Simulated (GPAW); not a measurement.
Records of electronic-structure calculations.

```json
{"subject": "1T-PbCl2 monolayer: simulated STM images", "lattice_ang": [[4.3858, -0.0, 0.0], [-2.1929, 3.7982, 0.0], [0.0, 0.0, 20.9836]], "atoms": [["Cl", 0.6667, 0.3333, 0.4289], ["Pb", 0.0, 0.0, 0.5], ["Cl", 0.3333, 0.6667, 0.5711]], "method": "GPAW, PAW setups; slab in vacuum (and 1 further level or step)", "program": "GPAW 26.7.0", "settings_of_one_run": "mode pw, cutoff 400 eV, PBE, k mesh (9, 9), fermi-dirac smearing, smearing width 0.05 eV, nbands 200, dipole on, probe 6.8 Å, height 3.5 Å, vac 9 Å, STM (-1, 1) V", "cost": "3 runs, 10 min in all on 1 thread of Intel Xeon 6975P-C (Granite Rapids), shared host (the runs of this entry)", "notes": "The layer’s cell and atoms come from the relaxation; spin-orbit coupling and temperature are left out.", "results": {"work_function_both_faces_fermi_level_placed_in_the_gap_by_the_smearing": "5.43 eV", "ionisation_energy_from_the_upper_face_highest_filled_level_on_the_mesh": "7.33 eV", "electron_affinity_from_the_upper_face_lowest_empty_kohn_sham_level_on_the_mesh": "4.30 eV", "dipole_along_the_normal": "3.3e-4 e Å"}}
```

[Logs are printed without paths, hosts, clocks, repeated set-up lines and the standing remarks that a program may print on its own settings, such as how far it seeks lower states.]

[Hosts, paths, dates, database ids (printed as entryN), source tags and the programs' standing remarks are cut or masked in the printed files.]
